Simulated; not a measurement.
# Screened interactions in KVF3 (Pm-3m)

Wanted: the parameters of a Hubbard-Kanamori model for KVF3 (Pm-3m).

Method: non-magnetic LDA, then constrained RPA, plane waves, PAW.

### Step 1. The structure

It takes space group Pm-3m (No. 221, cubic). Conventional cell: a = 4.131 Å, b = 4.131 Å, c = 4.131 Å, α = 90.00°, β = 90.00°, γ = 90.00°. K has 12 F at 2.92 Å nearest. Nearest to V lie 6 F at 2.07 Å. F has 2 V at 2.07 Å and 4 K at 2.92 Å nearest. Farther neighbours and most contacts between anions are not listed.

The cell and positions come from the Crystallography Open Database and are kept as given unless a step says otherwise. The default PAW set here is soft_2. Its files were made with PBE.

### Step 2. LDA bands and orbital weights

This step: DFT, LDA, plane waves, PAW.

Input file input.yaml:

```yaml
crystal:
  lattice:
    - [0.0, 0.0, -4.131]
    - [0.0, -4.131, 0.0]
    - [-4.131, 0.0, 0.0]
  atoms:
    - { symbol: K, position: [0.0, 0.0, 0.0] }
    - { symbol: V, position: [0.5, 0.5, 0.5] }
    - { symbol: F, position: [0.5, 0.5, 0.0] }
    - { symbol: F, position: [0.0, 0.5, 0.5] }
    - { symbol: F, position: [0.5, 0.0, 0.5] }
kpoints:
  mp_grid: { grid: [8, 8, 8] }
  band_path:
    path:
      - [[0.0, 0.0, 0.0], [0.0, 0.5, 0.0], [0.5, 0.5, 0.0], [0.0, 0.0, 0.0], [0.5, 0.5, 0.5], [0.0, 0.5, 0.0]]
      - [[0.5, 0.5, 0.5], [0.5, 0.5, 0.0]]
    npoints: 10
hamiltonian:
  xc: lda
scf:
  occupations: { method: gaussian, width: 0.08 }
  n_extra_bands: 19
  max_iter: 150
output:
  eigenvalues: true
  forces: true
  stress: true
  fatbands: true
  write_density: true
  write_potential: true
  elf: true
  volumetric_format: npy
```

Command:

```bash
$ dft run input.yaml --threads 4 --pin off --max-ram 9216MiB --backend cpu --events-out ev --progress --plain --runs-dir out
```

Numbers of over 12 decimals in the logs are rounded to 6 here.

The log of the run:

```text
scf.n_extra_bands = 19 over 22 filled bands (N_el = 43.0): the run solves 41 bands
Engine: dft, aarch64-unknown-linux-gnu
Pseudopotentials: kind: paw
Pseudopotential: K, paw, valence charge 9, recommended cutoff 420 eV (normal), K.paw
Pseudopotential: V, paw, valence charge 13, recommended cutoff 420 eV (normal), V.paw
Pseudopotential: F, paw, valence charge 7, recommended cutoff 420 eV (normal), F.paw
Functional definition: SPW92
  exchange = slater_x
  correlation = pw_c
Crystal: 5 atoms, lattice volume = 70.496 Å³
Basis set: ecut = 420 eV, 1357 PW (Γ)
Bands: 41, of which v1, the nominal top of the filled ones, is band 22 counted from 1 (21 counted from 0)
Symmetry: 48 space group operations
Space group: Pm-3m (ITA 221), of the structure as read, at distance tolerance 4.1e-5 Å
k-points: 35 of 512
Non-local potential: K, projectors of the file, l = 0: 3, l = 1: 2, l = 2: 2
Non-local potential: V, projectors of the file, l = 0: 3, l = 1: 2, l = 2: 3, l = 3: 1
Non-local potential: F, projectors of the file, l = 0: 2, l = 1: 2, l = 2: 1
PAW form: soft (Blöchl's): semilocal exchange-correlation on the pseudo side does not see the compensation charge
PAW frozen core: K, regenerated for the run's functional, and the local potential with it (the file was generated under x = pbe(κ = 0.804, μ = 0.219515), c = pbe(β = 0.066725))
PAW frozen core: V, regenerated for the run's functional, and the local potential with it (the file was generated under x = pbe(κ = 0.804, μ = 0.219515), c = pbe(β = 0.066725))
PAW frozen core: F, regenerated for the run's functional, and the local potential with it (the file was generated under x = pbe(κ = 0.804, μ = 0.219515), c = pbe(β = 0.066725))
PAW one-centre angular grid: K, 110 points (default); XC on 64 Gauss nodes
PAW one-centre angular grid: V, 590 points (default); XC on 64 Gauss nodes
PAW one-centre angular grid: F, 110 points (default); XC on 64 Gauss nodes
Initial density: superposition of atomic densities (neutral atoms: chi_scale 0, normalization atom), corrected by the library's trained network
Initial wavefunctions: pseudopotential atomic-orbital guess
Functional: x = slater, c = lda
SCF iter   1: F=—  HF=-6741.391349 eV  |F-HF|=—  |Δ(HF+E_count)|=         —  Δρ=2.02e-2  dr2=1.99e-1  ethr=1.77e-3  ⟨swp⟩=5.2  Hψ=6095  notcnv=0  defer=213
preconditioner: auto → LDOS  [metal: Δε(μ)=0.004 eV  Ē_g=19.432 eV  σ=0.080 eV  W_gap=0.03  n_scr=18 (ndim 8)  ℏωp=25.4 eV  f_vac=0.064  D(μ)=10.43/eV (n_scr^D=170)  β→1.0]
SCF iter   2: F=—  HF=-6741.337315 eV  |F-HF|=—  |Δ(HF+E_count)|=   5.40e-2  Δρ=8.99e-3  dr2=2.26e-2  ethr=4.64e-4  ⟨swp⟩=2.3  Hψ=2513  notcnv=0  defer=378
SCF iter   3: F=—  HF=-6741.331705 eV  |F-HF|=—  |Δ(HF+E_count)|=   5.61e-3  Δρ=2.61e-3  dr2=3.76e-3  ethr=5.26e-5  ⟨swp⟩=2.0  Hψ=2114  notcnv=0  defer=378
SCF iter   4: F=—  HF=-6741.331054 eV  |F-HF|=—  |Δ(HF+E_count)|=   6.51e-4  Δρ=1.20e-3  dr2=1.07e-3  ethr=8.74e-6  ⟨swp⟩=2.9  Hψ=1825  notcnv=0  defer=378
SCF iter   5: F=—  HF=-6741.330896 eV  |F-HF|=—  |Δ(HF+E_count)|=   1.58e-4  Δρ=7.07e-4  dr2=4.64e-4  ethr=2.49e-6  ⟨swp⟩=1.0  Hψ=1057  notcnv=0  defer=378
SCF iter   6: F=—  HF=-6741.330783 eV  |F-HF|=—  |Δ(HF+E_count)|=   1.13e-4  Δρ=3.80e-4  dr2=9.42e-5  ethr=1.08e-6  ⟨swp⟩=1.8  Hψ=1120  notcnv=0  defer=378
SCF iter   7: F=—  HF=-6741.330771 eV  |F-HF|=—  |Δ(HF+E_count)|=   1.24e-5  Δρ=6.91e-5  dr2=2.85e-6  ethr=2.19e-7  ⟨swp⟩=2.1  Hψ=1592  notcnv=0  defer=378
SCF iter   8: F=-6741.330770 eV  HF=-6741.330770 eV  |F-HF|=2.99e-8  |Δ(HF+E_count)|=   5.38e-7  Δρ=9.09e-6  dr2=2.82e-8  ethr=2.33e-10  ⟨swp⟩=13.1  Hψ=10542  notcnv=0
SCF 1 converged in 8 iterations: F = -6741.330770 eV  dr2 = 2.82e-8
  greatest PAW one-centre occupation: 0.999 electrons in one spin orbital (limit 2), on the V atom at site 1 (counted from 0), in its partial waves of l = 0
NSCF: frozen V_eff on 62 k-points
SCF converged after 8 iterations
Free energy (F): -6741.330770 eV
Harris-Foulkes:  -6741.330770 eV  (|F-HF|=2.99e-8)
Internal energy: -6741.296573 eV  (E = F + TS)
E sigma→0 (E₀):  -6741.313671 eV
Entropy (-TS):   -0.034197 eV (-6.839 meV/atom)
Fermi energy:    9.161242 eV
--- Per-component energies (eV) ---
  E_band       = -423.598141
  E_kinetic    = 1201.558600
  E_local      = -3677.805299  (includes V_loc(G=0)·N_el)
  E_nonlocal   = 206.700306
  E_hartree    = 1453.017879
  E_xc         = -493.322763
  E_vxc        = -627.435162  (∫ρ·V_xc dr)
  E_paw        = -2368.603500  (= ΣΔE_a)
  E_vpaw       = -432.654669  (= ΣTr[D̂ρ^β])
  E_aug_tail   = 0.006251  (compensation charges beyond the density's cutoff)
  E_ewald      = -3063.791452
  E_core_change = 0.943405  (= ΣΔE_core)
  E_smearing   = -0.034197  (= −TS)
  E_closure    = 0.000000  (closes the sum)
  Σ components = -6741.330770   (vs F -6741.330770, Δ=0.00e0)
--- Forces (eV/Å), atoms counted from 1 ---
  atom   1  K      0.00000000    -0.00000000     0.00000000
  atom   2  V     -0.00000000     0.00000000    -0.00000000
  atom   3  F     -0.00000000     0.00000000     0.00000000
  atom   4  F     -0.00000000     0.00000000     0.00000000
  atom   5  F     -0.00000000     0.00000000     0.00000000
  max |Σ_I F_I| component: 1.28e-28 eV/Å
--- Stress (GPa, compression-positive) ---
      -10.013268       0.000000       0.000000
        0.000000     -10.013268       0.000000
       -0.000000      -0.000000     -10.013268
  P = ⅓ Tr σ = -10.0133 GPa (-100.133 kbar)
--- Band table (eV; the first three rows and the last of 35) ---
  k-point 0: bands = [... 18 lower, 2.0590, 2.0590, 8.4863, 8.4863, 8.4863, 9.3303, 9.6197, 9.6197, ... 15 higher]
  k-point 1: bands = [... 18 lower, 2.0288, 2.0288, 8.4988, 8.5894, 8.5894, 9.5528, 9.6271, 9.8332, ... 15 higher]
  k-point 2: bands = [... 18 lower, 1.9745, 1.9745, 8.5293, 8.8389, 8.8389, 9.6432, 9.9464, 10.5091, ... 15 higher]
  k-point 34: bands = [... 18 lower, 2.4062, 2.4062, 9.6979, 9.6979, 9.6979, 11.7033, 11.7033, 12.7887, ... 15 higher]
```

The job ended after 3.7 s (4 threads of Arm Neoverse V1, shared host; peak memory 0.42 GiB).

Reading the cycles: dr2 is the Hartree energy of the density residual (eV), the measure of convergence; HF is the Harris–Foulkes estimate of the energy, which meets the free energy F at convergence.

This step gave:

- pressure: -10.01 GPa

The electronic bands at the labelled points (eV, zero at the Fermi level):

| point | band 18 | band 19 | band 20 | band 21 | band 22 | band 23 | band 24 | band 25 |
| --- | --- | --- | --- | --- | --- | --- | --- | --- |
| Γ | -7.10 | -7.10 | -7.10 | -0.67 | -0.67 | -0.67 | 0.17 | 0.46 |
| halfway | -7.40 | -7.19 | -7.19 | -0.63 | -0.32 | -0.32 | 0.48 | 0.79 |
| X | -7.50 | -7.24 | -7.24 | -0.59 | 0.04 | 0.04 | 0.50 | 1.26 |
| halfway | -7.48 | -7.45 | -7.00 | -0.28 | 0.03 | 0.26 | 0.76 | 1.86 |
| M | -7.53 | -7.53 | -6.77 | 0.03 | 0.03 | 0.51 | 0.83 | 2.54 |
| halfway | -7.40 | -7.36 | -7.08 | -0.31 | -0.29 | -0.04 | 0.69 | 1.45 |
| Γ | -7.10 | -7.10 | -7.10 | -0.67 | -0.67 | -0.67 | 0.17 | 0.46 |
| halfway | -7.15 | -7.15 | -7.03 | -0.04 | -0.03 | -0.03 | 1.45 | 1.45 |
| R | -6.76 | -6.76 | -6.76 | 0.54 | 0.54 | 0.54 | 2.54 | 2.54 |
| halfway | -7.14 | -7.08 | -6.95 | -0.02 | 0.24 | 0.29 | 1.45 | 2.00 |
| X | -7.50 | -7.24 | -7.24 | -0.59 | 0.04 | 0.04 | 0.50 | 1.26 |
| jump to R | -6.76 | -6.76 | -6.76 | 0.54 | 0.54 | 0.54 | 2.54 | 2.54 |
| halfway | -7.02 | -7.02 | -6.76 | 0.26 | 0.26 | 0.52 | 1.67 | 2.54 |
| M | -7.53 | -7.53 | -6.77 | 0.03 | 0.03 | 0.51 | 0.83 | 2.54 |

Of the projections kept (V 3d, F 2p), the largest for each band there; the rest of the weight can lie on other orbitals:

| point | band 18 | band 19 | band 20 | band 21 | band 22 | band 23 | band 24 | band 25 |
| --- | --- | --- | --- | --- | --- | --- | --- | --- |
| Γ | F 2p 0.99 | F 2p 0.99 | F 2p 0.99 | V 3d 0.98 | V 3d 0.98 | V 3d 0.98 | - | V 3d 0.94 |
| X | F 2p 0.99 | F 2p 0.99 | F 2p 0.99 | V 3d 0.99 | V 3d 0.93 | V 3d 0.93 | V 3d 0.94 | V 3d 0.74 |
| M | F 2p 0.98 | F 2p 0.98 | F 2p 1.00 | V 3d 0.93 | V 3d 0.93 | V 3d 0.89 | V 3d 0.87 | V 3d 0.80 |
| Γ | F 2p 0.99 | F 2p 0.99 | F 2p 0.99 | V 3d 0.98 | V 3d 0.98 | V 3d 0.98 | - | V 3d 0.94 |
| R | F 2p 1.00 | F 2p 1.00 | F 2p 1.00 | V 3d 0.89 | V 3d 0.89 | V 3d 0.89 | V 3d 0.80 | V 3d 0.80 |
| X | F 2p 0.99 | F 2p 0.99 | F 2p 0.99 | V 3d 0.99 | V 3d 0.93 | V 3d 0.93 | V 3d 0.94 | V 3d 0.74 |

Valence density in the ac plane at fractional y = 0.500, with atoms of V and F within 0.2 Å of it. It is the smooth field of the valence electrons, not physical close to the nuclei.

Ten even steps from '0' (0 e/Å³) to '9' (15 e/Å³), each cell a mean:
```
00000145300000
00000012100000
00000000000000
00000000000000
10000011100000
42000146310013
74100289610025
63000268410014
11000022100001
00000000000000
00000000000000
00000001000000
00000134200000
00000167410000
```
Columns run along a (4.1 Å), rows up along c (4.1 Å). Atoms in or near the plane, at fractional coordinates: V at (0.50, 0.50), F at (0.50, 0.00), F at (0.00, 0.50).

Electrostatic potential energy in the ac plane at fractional y = 0.500, with atoms of V and F within 0.2 Å of it. With pseudopotentials it is smooth inside the atoms' cores, unlike the true potential.

Ten even steps from '0' (-38 eV) to '9' (11 eV), each cell a mean:
```
99999500269999
99999843599999
99999988899999
99999876789999
57997532358996
12786333337852
00584245326830
01685334337840
46997432358985
99998754679999
99999988899999
99999965799999
99999610279999
99999400159999
```
Columns run along a (4.1 Å; values clipped at the 3rd and 97th percentile), rows up along c (4.1 Å). Atoms in or near the plane, at fractional coordinates: V at (0.50, 0.50), F at (0.50, 0.00), F at (0.00, 0.50).

### Step 3. Constrained RPA: V t2g, bands v2 to c1, 4×4×4 mesh, medium accuracy

Constrained RPA screens the interaction with every transition except those inside the target bands, which a later many-body model would treat itself.

This step: constrained RPA on LDA, plane waves, PAW.

input.yaml, the sections that differ from step 2:

```yaml
kpoints:
  mp_grid: { grid: [8, 8, 8] }
output:
  crpa:
    kmesh: [4, 4, 4]
    target_bands: [v2, c1]
    projections: [{ species: V, l: d, shell: 3, orbitals: [dxz, dyz, dxy] }]
  local_orbitals:
    kmesh: [8, 8, 8]
    orbitals: [{ species: V, l: d, shell: 3, orbitals: [dxz, dyz, dxy] }]
    window: { bands: [v2, c1] }
    seedname: lo
# crystal, hamiltonian, scf: as in step 2
```

The log of the run:

```text
[...]
Crystal: 5 atoms, lattice volume = 70.496 Å³
Basis set: ecut = 420 eV, 1357 PW (Γ)
Bands: 41, of which v1, the nominal top of the filled ones, is band 22 counted from 1 (21 counted from 0)
Symmetry: 48 space group operations
[...]
k-points: 35 of 512
[...]
SCF iter   1: F=—  HF=-6741.391352 eV  |F-HF|=—  |Δ(HF+E_count)|=         —  Δρ=2.02e-2  dr2=1.99e-1  ethr=1.77e-3  ⟨swp⟩=5.2  Hψ=6095  notcnv=0  defer=213
[...]
SCF iter   8: F=-6741.330770 eV  HF=-6741.330770 eV  |F-HF|=2.99e-8  |Δ(HF+E_count)|=   5.38e-7  Δρ=9.11e-6  dr2=2.83e-8  ethr=2.33e-10  ⟨swp⟩=8.4  Hψ=7373  notcnv=0
SCF 1 converged in 8 iterations: F = -6741.330770 eV  dr2 = 2.83e-8
[...]
NSCF: frozen V_eff on 38 k-points
[...]
cRPA screening: q 1/64
cRPA screening: q 2/64
cRPA screening: q 8/64 (q-point 3)
cRPA screening: q 11/64 (q-point 6)
cRPA screening: q 23/64 (q-point 7)
cRPA screening: q 35/64 (q-point 11)
cRPA screening: q 38/64 (q-point 22)
cRPA screening: q 46/64 (q-point 23)
cRPA screening: q 58/64 (q-point 27)
cRPA screening: q 64/64 (q-point 43)
SCF converged after 8 iterations
Free energy (F): -6741.330770 eV
[...]
Internal energy: -6741.296573 eV  (E = F + TS)
E sigma→0 (E₀):  -6741.313671 eV
Entropy (-TS):   -0.034197 eV (-6.839 meV/atom)
Fermi energy:    9.161242 eV
[...]
--- Band table (eV; the first three rows and the last of 35) ---
  k-point 0: bands = [... 18 lower, 2.0590, 2.0590, 8.4863, 8.4863, 8.4863, 9.3303, 9.6197, 9.6197, ... 15 higher]
  k-point 1: bands = [... 18 lower, 2.0288, 2.0288, 8.4988, 8.5894, 8.5894, 9.5528, 9.6271, 9.8332, ... 15 higher]
  k-point 2: bands = [... 18 lower, 1.9745, 1.9745, 8.5293, 8.8389, 8.8389, 9.6432, 9.9464, 10.5091, ... 15 higher]
  k-point 34: bands = [... 18 lower, 2.4062, 2.4062, 9.6979, 9.6979, 9.6979, 11.7033, 11.7033, 12.7887, ... 15 higher]
--- cRPA (band scheme, projected local orbitals): target bands 21..23 (1-based), 3 Wannier function(s), 4×4×4 mesh, 46 bands' worth read of 51 solved, ecut_chi 136.0 eV, v(q+G=0) probe_charge, pair densities all_electron ---
  bands read: the sum over 46 bands ends inside a degenerate multiplet in 25 slots, whose members it reads at an even weight; the widest, k=0: bands 45 to 47 (counted from 1) at 2/3 each
  χ-basis size per q: N_G = 236..280
  window electrons = 3.0000, filled by tetrahedron_uncorrected; constrained ε̄⁻¹(q = 0, 0) head = 0.389642; min gauge Gram eig = 0.8888
  Kanamori averages over each shell's own Wannier functions (sites counted from 0, functions from 1):
    Site 1, 3D, 3 of 5 d orbitals (Wannier functions 1, 2, 3; wannier90's mr 2, 3, 5):
      screened: U = 6.6572 eV, U' = 5.6517 eV, J = 0.4736 eV
      screened, to within: U = 5.2e-3 eV, U' = 5.2e-3 eV, J = 6.0e-4 eV
      bare: V = 17.5799 eV, V' = 16.2916 eV, J = 0.6426 eV
  Hermiticity witness max|P − P†| over intra, direct and exchange elements: 7.11e-15 eV (screened), 1.54e-19 eV (bare)
  Reality witness max|Im| over intra, direct and exchange elements: 2.76e-19 eV (screened), 2.50e-19 eV (bare)
```

Wall time 52 s (4 threads); peak memory 0.56 GiB.

Numbers from this step:

```
U                                                 : 6.657 eV
U prime (inter-orbital)                           : 5.652 eV
J                                                 : 0.4736 eV
bare V                                            : 17.58 eV
bare J                                            : 0.6426 eV
stated bound on U                                 : 0.005194 eV
U over bare V                                     : 0.3787
electrons in the window                           : 3.000
head of the constrained inverse dielectric matrix : 0.3896
least eigenvalue of the projection's overlap      : 0.8888
target functions                                  : 3
bands in the sums                                 : 46
r.m.s. miss of the model bands                    : 3.05e-5 eV
width of the target bands                         : 1.212 eV
weight of the projected orbitals in the window    : 0.9323
```

On the V t2g shell, screening brings the on-site interaction from 17.6 eV down to U = 6.66 eV.

Kanamori averages over each shell's functions. Crpa shells, by row:

| site | element | shell | orbitals | U (eV) | U' (eV) | J (eV) | bare V (eV) | bare V' (eV) | bare J (eV) | bound on U (eV) |
| --- | --- | --- | --- | --- | --- | --- | --- | --- | --- | --- |
| 2 | V | 3D | 3 | 6.657 | 5.652 | 0.4736 | 17.58 | 16.29 | 0.6426 | 0.005194 |

Density-density elements U_iijj, eV. U matrix, by row:

| orbital | V2 dxz | V2 dyz | V2 dxy |
| --- | --- | --- | --- |
| V2 dxz | 6.657 | 5.652 | 5.652 |
| V2 dyz | 5.652 | 6.657 | 5.652 |
| V2 dxy | 5.652 | 5.652 | 6.657 |

Exchange elements U_ijji, eV. J matrix, by row:

| orbital | V2 dxz | V2 dyz | V2 dxy |
| --- | --- | --- | --- |
| V2 dxz | - | 0.474 | 0.474 |
| V2 dyz | 0.474 | - | 0.474 |
| V2 dxy | 0.474 | 0.474 | - |

Projected local orbitals of the target window. The electronic bands at the labelled points (eV, zero at the Fermi level; # counts the bands kept):

| point | #1 | #2 | #3 |
| --- | --- | --- | --- |
| Γ | -0.67 | -0.67 | -0.67 |
| halfway | -0.63 | -0.32 | -0.32 |
| X | -0.59 | 0.04 | 0.04 |
| halfway | -0.28 | 0.03 | 0.26 |
| M | 0.03 | 0.03 | 0.51 |
| halfway | -0.31 | -0.29 | -0.04 |
| Γ | -0.67 | -0.67 | -0.67 |
| halfway | -0.04 | -0.03 | -0.03 |
| R | 0.54 | 0.54 | 0.54 |
| halfway | -0.02 | 0.24 | 0.29 |
| X | -0.59 | 0.04 | 0.04 |
| jump to R | 0.54 | 0.54 | 0.54 |
| halfway | 0.26 | 0.26 | 0.52 |
| M | 0.03 | 0.03 | 0.51 |

The same for Kohn-Sham, solved directly:

| point | #1 | #2 | #3 |
| --- | --- | --- | --- |
| Γ | -0.67 | -0.67 | -0.67 |
| X | -0.59 | 0.04 | 0.04 |
| M | 0.03 | 0.03 | 0.51 |
| Γ | -0.67 | -0.67 | -0.67 |
| R | 0.54 | 0.54 | 0.54 |
| X | -0.59 | 0.04 | 0.04 |
| R | 0.54 | 0.54 | 0.54 |
| M | 0.03 | 0.03 | 0.51 |

The first set of electronic bands as a text plot (rows in eV):

```
    0.5 |              *                     *****        *******
    0.5 |             * *                        *
    0.4 |            *   *                  *    **        *
    0.4 |           *                              *        *
    0.3 |                 *                *      ***
    0.3 |                                  *        *        *
    0.2 |          *                                 *
    0.2 |                  **            **        * **
    0.1 |         *                      **           **      *
    0.1 |       ****                                   ***     **
    0.0 |      *    *****
    0.0 |             *  *   *          *           *
   -0.1 |     *      *    *
   -0.1 |
   -0.2 |    *      *      **          *             *
   -0.2 |                     *
   -0.3 |                    *
   -0.3 |   *                                         *
   -0.4 |          *          **     **
   -0.4 |         *                                    *
   -0.5 |                      *
   -0.5 |  *     *              *   *                   *
   -0.6 | *  ****               *                        *
   -0.6 |****                    ***
         Γ      X      M          Γ            R        X|R     M
```

Onsite levels, by row:

| orbital | level less Fermi level (eV) |
| --- | --- |
| V2 dxz | -0.0202 |
| V2 dyz | -0.0202 |
| V2 dxy | -0.0202 |

Largest distinct elements between sites. Hoppings, by row:

| from | to | cell | distance (Å) | t (eV) |
| --- | --- | --- | --- | --- |
| V2 dxz | V2 dxz | 1 0 0 | 4.131 | -0.1423 |
| V2 dyz | V2 dyz | 1 1 0 | 5.842 | -0.011 |
| V2 dyz | V2 dyz | 0 0 1 | 4.131 | -0.0056 |
| V2 dxz | V2 dxz | 0 0 2 | 8.262 | 0.0025 |
| V2 dxy | V2 dxy | 1 -1 0 | 5.842 | -0.0023 |
| V2 dxy | V2 dxy | 1 1 1 | 7.155 | -0.002 |
| V2 dxz | V2 dxy | -1 1 0 | 5.842 | -0.0014 |
| V2 dxz | V2 dxz | -1 0 -2 | 9.237 | -8.00e-4 |
| V2 dyz | V2 dyz | -2 2 0 | 11.68 | -3.00e-4 |
| V2 dxy | V2 dxz | 1 1 -2 | 10.12 | 3.00e-4 |
| V2 dyz | V2 dyz | 0 2 1 | 9.237 | -3.00e-4 |
| V2 dyz | V2 dyz | 0 0 -2 | 8.262 | -1.00e-4 |

[end of part 1 of 2]

[Paths, hosts, dates, memory and timing lines, banners, echoed tables and standing remarks are left out of the program output.]

[Logs are printed without paths, hosts, clocks, repeated set-up lines and the standing remarks that a program may print on its own settings, such as how far it seeks lower states.]

[Runs of the session that timed out or met a known fault of the program may be left out.]

[Hosts, paths, dates, database ids (printed as entryN), source tags and the programs' standing remarks are cut or masked in the printed files.]
